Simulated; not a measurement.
# 1T-SnS2 bilayer (AB) in a perpendicular field

What dipole does a perpendicular field induce in the 1T-SnS2 bilayer (AB), and does the gap follow? A positive field points along +c.

Program: an electronic-structure code. Level of theory: plane-wave DFT, PBE-D3(BJ), built-in PAW, in the first sound run; inputs show where later runs differ. Results are calculated unless marked as measured.

## (1) Set-up

The cell holds 6 atoms: 4 S and 2 Sn. Cell: a = 3.700 Å, b = 3.700 Å, c = 44.230 Å, α = 90.0°, β = 90.0°, γ = 120.0°. Regions: layer 1: 1T-SnS2, 3 atoms (2 S and 1 Sn); layer 2: 1T-SnS2, 3 atoms (2 S and 1 Sn). Vacuum lies along c.

## (2) Relaxing the slab

The starting cell is a guess, so the in-plane lattice and the atoms are relaxed first, with the slab cut off from its images along the normal.

Contents of input.yaml:

```yaml
crystal:
  lattice:
    - [3.7, 0.0, 0.0]
    - [-1.85, 3.204293994, 0.0]
    - [0.0, 0.0, 44.2303336865]
  atoms:
    - { symbol: S, position: [0.6666666667, 0.3333333333, 0.4250476637] }
    - { symbol: Sn, position: [0.0, 0.0, 0.4455671432] }
    - { symbol: S, position: [0.3333333333, 0.6666666667, 0.4660866225] }
    - { symbol: S, position: [0.0, 0.0, 0.5339133775] }
    - { symbol: Sn, position: [0.3333333333, 0.6666666667, 0.5544328568] }
    - { symbol: S, position: [0.6666666667, 0.3333333333, 0.5749523363] }
  periodic: [true, true, false]
kpoints:
  mp_grid: { grid: [12, 12, 1] }
hamiltonian:
  xc: pbe
  dispersion: d3bj
scf:
  occupations: { method: fermi_dirac, width: 0.05 }
  convergence: { dr2_threshold: 1.0e-09 }
relax:
  f_tol: 0.004
  max_steps: 90
  cell: {}
output:
  write_potential: true
  write_density: true
  volumetric_format: npy
```

Run with:

```sh
dft run input.yaml --threads 4 --pin off --max-ram 6144MiB --backend cpu --events-out ev --progress --plain --runs-dir out
```

Numbers of over 12 decimals in the logs are rounded to 6 here.

Log:

```text
Warning: relax.cell: scf.convergence.dr2_threshold = 1e-9 eV is looser than the 2.16944839217e-10 eV advised for a relaxation that steers and ends on the stress (1e-10 eV for each atom of the cell: 6, times the square of relax.cell.stress_2d_tol = 0.05 N/m over 16.6 Å (the atoms' height at the walk's start and 5 Å past either face), 3.007e-2 GPa, over a crystal's default 0.05). What an SCF threshold leaves in a stress goes as its square root, and in the free energy as the threshold itself, and one threshold admits the most on a small cell: [figures from the program's tests cut] Set scf.convergence.dr2_threshold to 2.16944839217e-10 eV or tighter. [rest of the remark cut]
Engine: dft, aarch64-unknown-linux-gnu
Pseudopotentials: kind: paw
Pseudopotential: S, paw, valence charge 6, recommended cutoff 420 eV (normal), S.paw
Pseudopotential: Sn, paw, valence charge 14, recommended cutoff 420 eV (normal), Sn.paw
Functional definition: PBE
  parameter kappa = 0.804
  parameter beta = 0.066725
  exchange = pbe_x(kappa = kappa, mu = beta*pi^2/3)
  correlation = pbe_c(beta = beta)
Crystal: 6 atoms, lattice volume = 524.390 Å³
Basis set: ecut = 420 eV, 10287 PW (Γ), exchange–correlation on 50×50×600 points (8 copies of the dense FFT grid, shifted against one another)
Bands: 32, of which v1, the nominal top of the filled ones, is band 26 counted from 1 (25 counted from 0)
Symmetry: 12 space group operations
Space group: P-3m1 (ITA 164), of the structure as read, at distance tolerance 8.1e-5 Å
k-points: 19 of 144
Non-local potential: S, projectors of the file, l = 0: 2, l = 1: 2, l = 2: 2
Non-local potential: Sn, projectors of the file, l = 0: 2, l = 1: 2, l = 2: 2, l = 3: 2
PAW form: soft (Blöchl's): semilocal exchange-correlation on the pseudo side does not see the compensation charge
PAW one-centre angular grid: S, 110 points (default); XC on 64 Gauss nodes
PAW one-centre angular grid: Sn, 590 points (default); XC on 64 Gauss nodes
Initial density: superposition of atomic densities (neutral atoms: chi_scale 0, normalization atom), corrected by the library's trained network
Initial wavefunctions: pseudopotential atomic-orbital guess
Functional: x = pbe(κ = 0.804, μ = 0.219515), c = pbe(β = 0.066725)
SCF iter   1: F=—  HF=-15653.573428 eV  |F-HF|=—  |Δ(HF+E_count)|=         —  Δρ=2.23e-3  dr2=4.03e-2  ethr=1.77e-3  ⟨swp⟩=23.0  Hψ=5966  notcnv=0
preconditioner: auto → Resta (q_TF=auto, 1.856 Å⁻¹)  ε∞=1.5  [insulator: Δε(μ)=1.526 eV  Ē_g=16.525 eV  σ=0.050 eV  W_gap=1.00  n_scr=26 (ndim 8)  ℏωp=11.7 eV  f_vac=0.762  D(μ)=0.00/eV (n_scr^D=0)  ε∞_Penn≈1.5  vacuum switching on, ρ_ref=2.0e-2 e/Å³]
SCF iter   2: F=—  HF=-15653.559867 eV  |F-HF|=—  |Δ(HF+E_count)|=   1.36e-2  Δρ=8.06e-4  dr2=8.72e-3  ethr=7.75e-5  ⟨swp⟩=3.5  Hψ=1686  notcnv=0  defer=32
SCF iter   3: F=—  HF=-15653.559419 eV  |F-HF|=—  |Δ(HF+E_count)|=   4.47e-4  Δρ=4.98e-4  dr2=5.91e-3  ethr=1.68e-5  ⟨swp⟩=4.0  Hψ=1443  notcnv=0  defer=32
SCF iter   4: F=—  HF=-15653.558804 eV  |F-HF|=—  |Δ(HF+E_count)|=   6.15e-4  Δρ=2.24e-4  dr2=2.08e-4  ethr=1.14e-5  ⟨swp⟩=3.2  Hψ=1003  notcnv=0  defer=32
SCF iter   5: F=—  HF=-15653.559116 eV  |F-HF|=—  |Δ(HF+E_count)|=   3.12e-4  Δρ=4.98e-5  dr2=1.14e-5  ethr=4.00e-7  ⟨swp⟩=3.7  Hψ=1533  notcnv=0  defer=32
SCF iter   6: F=—  HF=-15653.559095 eV  |F-HF|=—  |Δ(HF+E_count)|=   2.09e-5  Δρ=1.31e-5  dr2=8.23e-7  ethr=2.20e-8  ⟨swp⟩=2.9  Hψ=1294  notcnv=0  defer=32
SCF iter   7: F=—  HF=-15653.559073 eV  |F-HF|=—  |Δ(HF+E_count)|=   2.22e-5  Δρ=3.55e-6  dr2=7.04e-8  ethr=1.58e-9  ⟨swp⟩=3.6  Hψ=1431  notcnv=0  defer=32
SCF iter   8: F=—  HF=-15653.559073 eV  |F-HF|=—  |Δ(HF+E_count)|=   8.83e-8  Δρ=9.16e-7  dr2=4.97e-9  ethr=1.35e-10  ⟨swp⟩=3.3  Hψ=1251  notcnv=0  defer=32
SCF iter   9: F=-15653.559073 eV  HF=-15653.559073 eV  |F-HF|=2.04e-9  |Δ(HF+E_count)|=   1.50e-8  Δρ=2.41e-7  dr2=3.19e-10  ethr=1.92e-12  ⟨swp⟩=13.7  Hψ=5759  notcnv=0
SCF 1 converged in 9 iterations: F = -15653.559073 eV  dr2 = 3.19e-10
  greatest PAW one-centre occupation: 0.994 electrons in one spin orbital (limit 2), on the Sn atom at site 4 (counted from 0), in its partial waves of l = 2
relax step   1: F+E_penalty+E_count = -15653.55907284 eV  Δ(F+E_penalty+E_count) = +0.000e0 eV  max|allowed force component| = 6.114e0 eV/Å  Δτ_max = 0.0000 Å  P = +49.249 N/m  Ω = 524.390 Å³  fix = [c, alpha, beta]  reactions: c +0.000 N/m  (9 SCF iters, accepted)
Crystal: 6 atoms, lattice volume = 542.788 Å³
Basis set: ecut = 420 eV, 10659 PW (Γ), exchange–correlation on 50×50×600 points (8 copies of the dense FFT grid, shifted against one another)
Initial density: handed on by an earlier stage of this run
Initial wavefunctions: those handed on with the density
iter 1 solved again at ethr=6.32e-4 eV; its pass at ethr=3.10e-3 eV (dr2=3.28e-1 eV) is discarded
SCF iter   1: F=—  HF=-15658.104538 eV  |F-HF|=—  |Δ(HF+E_count)|=         —  Δρ=6.25e-3  dr2=3.26e-1  ethr=6.32e-4  ⟨swp⟩=2.2  Hψ=5217  notcnv=0  defer=1
preconditioner: auto → Resta (q_TF=auto, 1.846 Å⁻¹)  ε∞=1.5  [insulator: Δε(μ)=1.308 eV  Ē_g=15.971 eV  σ=0.050 eV  W_gap=1.00  n_scr=24 (ndim 8)  ℏωp=11.5 eV  f_vac=0.757  D(μ)=0.00/eV (n_scr^D=0)  ε∞_Penn≈1.5  vacuum switching on, ρ_ref=1.9e-2 e/Å³]
SCF iter   2: F=—  HF=-15658.025831 eV  |F-HF|=—  |Δ(HF+E_count)|=   7.87e-2  Δρ=2.73e-3  dr2=2.89e-2  ethr=6.27e-4  ⟨swp⟩=4.4  Hψ=1233  notcnv=0  defer=1
SCF iter   3: F=—  HF=-15658.026677 eV  |F-HF|=—  |Δ(HF+E_count)|=   8.46e-4  Δρ=1.50e-3  dr2=2.10e-2  ethr=5.57e-5  ⟨swp⟩=4.3  Hψ=1357  notcnv=0  defer=7
SCF iter   4: F=—  HF=-15658.024987 eV  |F-HF|=—  |Δ(HF+E_count)|=   1.69e-3  Δρ=8.53e-4  dr2=6.18e-3  ethr=4.03e-5  ⟨swp⟩=3.4  Hψ=1003  notcnv=0  defer=8
SCF iter   5: F=—  HF=-15658.024471 eV  |F-HF|=—  |Δ(HF+E_count)|=   5.16e-4  Δρ=3.04e-4  dr2=7.21e-4  ethr=1.19e-5  ⟨swp⟩=2.4  Hψ=792  notcnv=0  defer=9
SCF iter   6: F=—  HF=-15658.024445 eV  |F-HF|=—  |Δ(HF+E_count)|=   2.63e-5  Δρ=6.06e-5  dr2=2.27e-5  ethr=1.39e-6  ⟨swp⟩=3.2  Hψ=1052  notcnv=0  defer=8
SCF iter   7: F=—  HF=-15658.024509 eV  |F-HF|=—  |Δ(HF+E_count)|=   6.42e-5  Δρ=1.13e-5  dr2=6.83e-7  ethr=4.37e-8  ⟨swp⟩=3.3  Hψ=1305  notcnv=0  defer=8
SCF iter   8: F=—  HF=-15658.024485 eV  |F-HF|=—  |Δ(HF+E_count)|=   2.42e-5  Δρ=2.34e-6  dr2=2.74e-8  ethr=1.31e-9  ⟨swp⟩=3.5  Hψ=1372  notcnv=0  defer=8
SCF iter   9: F=—  HF=-15658.024485 eV  |F-HF|=—  |Δ(HF+E_count)|=  4.26e-10  Δρ=8.43e-7  dr2=4.23e-9  ethr=5.27e-11  ⟨swp⟩=3.5  Hψ=1506  notcnv=0  defer=8
[...]
relax step   3: F+E_penalty+E_count = -15659.66456016 eV  Δ(F+E_penalty+E_count) = -1.640e0 eV  max|allowed force component| = 1.709e0 eV/Å  Δτ_max = 0.1945 Å  P = +5.067 N/m  Ω = 543.088 Å³  energy of the carried Pulay correction = -2.901e-3 eV  fix = [c, alpha, beta]  reactions: c +0.000 N/m  (10 SCF iters, accepted)
[... from here on, the SCF cycles and remarks between the steps are left out ...]
relax step   4: F+E_penalty+E_count = -15660.18345453 eV  Δ(F+E_penalty+E_count) = -5.189e-1 eV  max|allowed force component| = 6.479e-1 eV/Å  Δτ_max = 0.1944 Å  P = +0.120 N/m  Ω = 539.290 Å³  energy of the carried Pulay correction = -2.320e-3 eV  fix = [c, alpha, beta]  reactions: c +0.000 N/m  (9 SCF iters, accepted)
relax step   5: F+E_penalty+E_count = -15660.41560447 eV  Δ(F+E_penalty+E_count) = -2.321e-1 eV  max|allowed force component| = 2.936e-1 eV/Å  Δτ_max = 0.2000 Å  P = -1.058 N/m  Ω = 532.338 Å³  energy of the carried Pulay correction = -1.246e-3 eV  fix = [c, alpha, beta]  reactions: c -0.000 N/m  (10 SCF iters, accepted)
relax step   6: F+E_penalty+E_count = -15660.51405450 eV  Δ(F+E_penalty+E_count) = -9.845e-2 eV  max|allowed force component| = 2.237e-1 eV/Å  Δτ_max = 0.2000 Å  P = -0.595 N/m  Ω = 518.801 Å³  energy of the carried Pulay correction = +8.873e-4 eV  fix = [c, alpha, beta]  reactions: c -0.000 N/m  (9 SCF iters, accepted)
relax step   7: F+E_penalty+E_count = -15660.53585804 eV  Δ(F+E_penalty+E_count) = -2.180e-2 eV  max|allowed force component| = 1.470e-1 eV/Å  Δτ_max = 0.1759 Å  P = -0.068 N/m  Ω = 517.697 Å³  energy of the carried Pulay correction = +1.064e-3 eV  fix = [c, alpha, beta]  reactions: c -0.000 N/m  (10 SCF iters, accepted)
relax step   8: F+E_penalty+E_count = -15660.53972626 eV  Δ(F+E_penalty+E_count) = -3.868e-3 eV  max|allowed force component| = 6.806e-3 eV/Å  Δτ_max = 0.0184 Å  P = +0.061 N/m  Ω = 514.807 Å³  energy of the carried Pulay correction = +1.527e-3 eV  fix = [c, alpha, beta]  reactions: c +0.000 N/m  (9 SCF iters, accepted)
relax step   9: F+E_penalty+E_count = -15660.53968970 eV  Δ(F+E_penalty+E_count) = +3.656e-5 eV  max|allowed force component| = 8.775e-4 eV/Å  Δτ_max = 0.0018 Å  P = -0.004 N/m  Ω = 515.149 Å³  energy of the carried Pulay correction = +1.472e-3 eV  fix = [c, alpha, beta]  reactions: c -0.000 N/m  (8 SCF iters, accepted)
relax step  10: F+E_penalty+E_count = -15660.53907187 eV  Δ(F+E_penalty+E_count) = +6.178e-4 eV  max|allowed force component| = 6.817e-4 eV/Å  Δτ_max = 0.0000 Å  P = -0.070 N/m  Ω = 515.149 Å³  fix = [c, alpha, beta]  reactions: c -0.000 N/m  stress off target by 7.04e-2 N/m on what of the cell is left free  SCF on the basis re-selected at this cell (its energy is not comparable with the rows above)  (6 SCF iters)
relax step  11: F+E_penalty+E_count = -15660.53911744 eV  Δ(F+E_penalty+E_count) = -4.557e-5 eV  max|allowed force component| = 2.587e-4 eV/Å  Δτ_max = 0.0005 Å  P = -0.003 N/m  Ω = 514.773 Å³  energy of the carried Pulay correction = +2.615e-5 eV  fix = [c, alpha, beta]  reactions: c -0.000 N/m  (6 SCF iters, accepted)
iter 1 solved again at ethr=3.24e-7 eV; its pass at ethr=3.10e-3 eV (dr2=1.69e-4 eV) is discarded
SCF iter   1: F=—  HF=-15660.539046 eV  |F-HF|=—  |Δ(HF+E_count)|=         —  Δρ=1.09e-6  dr2=3.98e-9  ethr=3.24e-7  ⟨swp⟩=5.4  Hψ=7402  notcnv=0
eigensolver tolerance schedule: the retry pair's looser diagonalisation over-reported the residual by 42402.20 of it (diagonalisation noise at an unbounded share of the residual, at the tolerance the schedule requests for it); recorded, not acted on — ethr = c·dr2/N_el stays at c = 1.0e-1
SCF iter   2: F=—  HF=-15660.539096 eV  |F-HF|=—  |Δ(HF+E_count)|=   4.97e-5  Δρ=8.03e-7  dr2=4.59e-9  ethr=7.65e-12  ⟨swp⟩=6.8  Hψ=2889  notcnv=0
SCF iter   3: F=—  HF=-15660.539096 eV  |F-HF|=—  |Δ(HF+E_count)|=  9.86e-10  Δρ=5.14e-7  dr2=1.18e-9  ethr=7.65e-12  ⟨swp⟩=1.9  Hψ=752  notcnv=0
SCF iter   4: F=-15660.539096 eV  HF=-15660.539096 eV  |F-HF|=5.20e-10  |Δ(HF+E_count)|=  1.31e-10  Δρ=3.79e-7  dr2=7.75e-10  ethr=1.92e-12  ⟨swp⟩=16.5  Hψ=5178  notcnv=0
SCF 12 converged in 4 iterations: F = -15660.539096 eV  dr2 = 7.75e-10
relax step  12: F+E_penalty+E_count = -15660.53909590 eV  Δ(F+E_penalty+E_count) = +2.154e-5 eV  max|allowed force component| = 2.731e-4 eV/Å  Δτ_max = 0.0000 Å  P = -0.002 N/m  Ω = 514.773 Å³  fix = [c, alpha, beta]  reactions: c -0.000 N/m  stress off target by 2.44e-3 N/m on what of the cell is left free  SCF on the basis re-selected at this cell (its energy is not comparable with the rows above)  (4 SCF iters)
basis re-selected at this cell: Δ(F+E_penalty+E_count) = +2.154e-5 eV, ΔP = +0.000 N/m vs the last step (what re-selecting the basis moved, of the pressure what is left beyond the Pulay correction that the steps carried, after the strain that the cell walked since its last selection, with what the two solves' SCF thresholds leave and, on support functions, any second-order correction that the steps lacked; it is no m [...]
SCF converged after 4 iterations
Free energy (F): -15660.539096 eV
Harris-Foulkes:  -15660.539096 eV  (|F-HF|=5.20e-10)
Internal energy: -15660.539096 eV  (E = F + TS)
E sigma→0 (E₀):  -15660.539096 eV
Entropy (-TS):   -0.000000 eV (-0.000 meV/atom)
Fermi energy:    -6.022101 eV
--- Per-component energies (eV) ---
  E_band       = -918.640437
  E_kinetic    = 800.513643
  E_local      = -158554.370766  (includes V_loc(G=0)·N_el)
  E_nonlocal   = 53.958020
  E_hartree    = 79034.142829
  E_xc         = -1149.073894
  E_vxc        = -537.020915  (∫ρ·V_xc dr)
  E_paw        = -10686.549405  (= ΣΔE_a)
  E_vpaw       = -750.002977  (= ΣTr[D̂ρ^β])
  E_aug_tail   = 0.000006  (compensation charges beyond the density's cutoff)
  E_ewald      = 74842.486144
  E_disp       = -1.645673  (pairwise vdW)
  E_smearing   = -0.000000  (= −TS)
  E_closure    = 0.000000  (closes the sum)
  Σ components = -15660.539096   (vs F -15660.539096, Δ=0.00e0)
--- Forces (eV/Å), atoms counted from 1 ---
  atom   1  S      0.00000000    -0.00000000    -0.00012489
  atom   2  Sn     0.00000000    -0.00000000    -0.00007551
  atom   3  S      0.00000000     0.00000000     0.00027308
  atom   4  S      0.00000000    -0.00000000    -0.00027308
  atom   5  Sn     0.00000000     0.00000000     0.00007551
  atom   6  S      0.00000000     0.00000000     0.00012489
  max |Σ_I F_I| component: 3.70e-17 eV/Å
--- 2D stress c σ (N/m, compression-positive) ---
       -0.002441      -0.000000      -0.000000
       -0.000000      -0.002441      -0.000000
       -0.000000      -0.000000      -0.000000
  P = ½ c Tr σ = -0.0024 N/m
--- Band table (eV; the first three rows and the last of 19) ---
  k-point 0: bands = [... 22 lower, -6.9096, -6.9096, -6.8515, -6.8515, -4.5423, -3.9209, -2.9759, -2.8839, ... 2 higher]
  k-point 1: bands = [... 22 lower, -7.1754, -7.0181, -6.8498, -6.7753, -4.1842, -3.7598, -2.5824, -2.4814, ... 2 higher]
  k-point 2: bands = [... 22 lower, -7.7118, -7.0063, -6.8460, -6.7443, -3.8599, -3.7820, -2.1800, -1.9122, ... 2 higher]
  k-point 18: bands = [... 22 lower, -7.5494, -7.4707, -7.4707, -7.3162, -4.0806, -4.0806, -1.1020, -0.6718, ... 2 higher]
  the weakly bound empty levels are not read free of the cell's end (no_gap_told)
--- Relaxed structure (10 steps of the walk, 10 accepted, 2 SCFs on fresh bases) ---
  F+E_penalty+E_count = -15660.53909590 eV   max|allowed force component| = 2.731e-4 eV/Å   (the final SCF, on the basis selected at the relaxed cell)
  cell:  # Å, volume = 514.7728 Å³
    - [3.665915, 0.0, 0]
    - [-1.832957, 3.174775, 0]
    - [0, 0, 44.2303336865]
  atoms:
    - { symbol: S, position: [0.666667, 0.333333, 0.399340] }
    - { symbol: Sn, position: [-1.1250764783446063e-17, 0, 0.432851] }
    - { symbol: S, position: [0.333333, 0.666667, 0.466301] }
    - { symbol: S, position: [-1.8936597007290595e-19, 0, 0.533699] }
    - { symbol: Sn, position: [0.333333, 0.666667, 0.567149] }
    - { symbol: S, position: [0.666667, 0.333333, 0.600660] }
```

Run time: 86 s. Hardware: 4 threads of Arm Neoverse V1, shared host; peak memory 0.98 GiB.

Relaxation path:

```tsv
step	energy less that of the first step (eV)	largest force component (eV/Å)	volume (Å³)
1	0.0000	6.1144	524.39
2	-4.4654	3.4328	542.79
3	-6.1055	1.7093	543.09
4	-6.6244	0.6479	539.29
5	-6.8565	0.2936	532.34
6	-6.9550	0.2237	518.80
7	-6.9768	0.1470	517.70
8	-6.9807	0.0068	514.81
9	-6.9806	0.0009	515.15
10*	-6.9800	0.0007	515.15
11	-6.9800	0.0003	514.77
12*	-6.9800	0.0003	514.77
```

Relaxation steps marked * repeat the geometry before them on a plane-wave basis chosen anew for their cell, so energy and pressure can jump there.

The run keeps the 12 symmetry operations that it works with, so distortions that break them were not tested.

```tsv
cell as run	before	after	change
a (Å)	3.700	3.666	-0.9 %
b (Å)	3.700	3.666	-0.9 %
```

The atoms that moved most (Å, along periodic axes as changes of fractional coordinates times the final cell, across vacuum about the mean position):

```tsv
atom	dx	dy	dz	length
S6	0.000	0.000	1.137	1.137
S1	0.000	0.000	-1.137	1.137
Sn2	0.000	0.000	-0.562	0.562
Sn5	0.000	0.000	0.562	0.562
S4	0.000	0.000	-0.009	0.009
S3	0.000	0.000	0.009	0.009
```

Final coordinates:

```cif
data_structure
_symmetry_space_group_name_H-M 'P 1'
_symmetry_Int_Tables_number 1
_cell_length_a 3.6659
_cell_length_b 3.6659
_cell_length_c 44.2303
_cell_angle_alpha 90.000
_cell_angle_beta 90.000
_cell_angle_gamma 120.000
_cell_volume 514.77
loop_
_atom_site_label
_atom_site_type_symbol
_atom_site_fract_x
_atom_site_fract_y
_atom_site_fract_z
_atom_site_occupancy
S1 S 0.66667 0.33333 0.39934 1
Sn2 Sn 0.00000 0.00000 0.43285 1
S3 S 0.33333 0.66667 0.46630 1
S4 S 0.00000 0.00000 0.53370 1
Sn5 Sn 0.33333 0.66667 0.56715 1
S6 S 0.66667 0.33333 0.60066 1
```

The lattice constant a goes from 3.700 to 3.666 Å.

(Part 1 of 4 ends here.)

[Logs are printed without paths, hosts, clocks, repeated set-up lines and the standing remarks that a program may print on its own settings, such as how far it seeks lower states.]

[Hosts, paths, dates, database ids (printed as entryN), source tags and the programs' standing remarks are cut or masked in the printed files.]

[Maps of the electrostatic potential energy from the program leave out the sawtooth potential of an applied field or a dipole correction, so their vacuum need not be flat; planar profiles and work functions include it.]
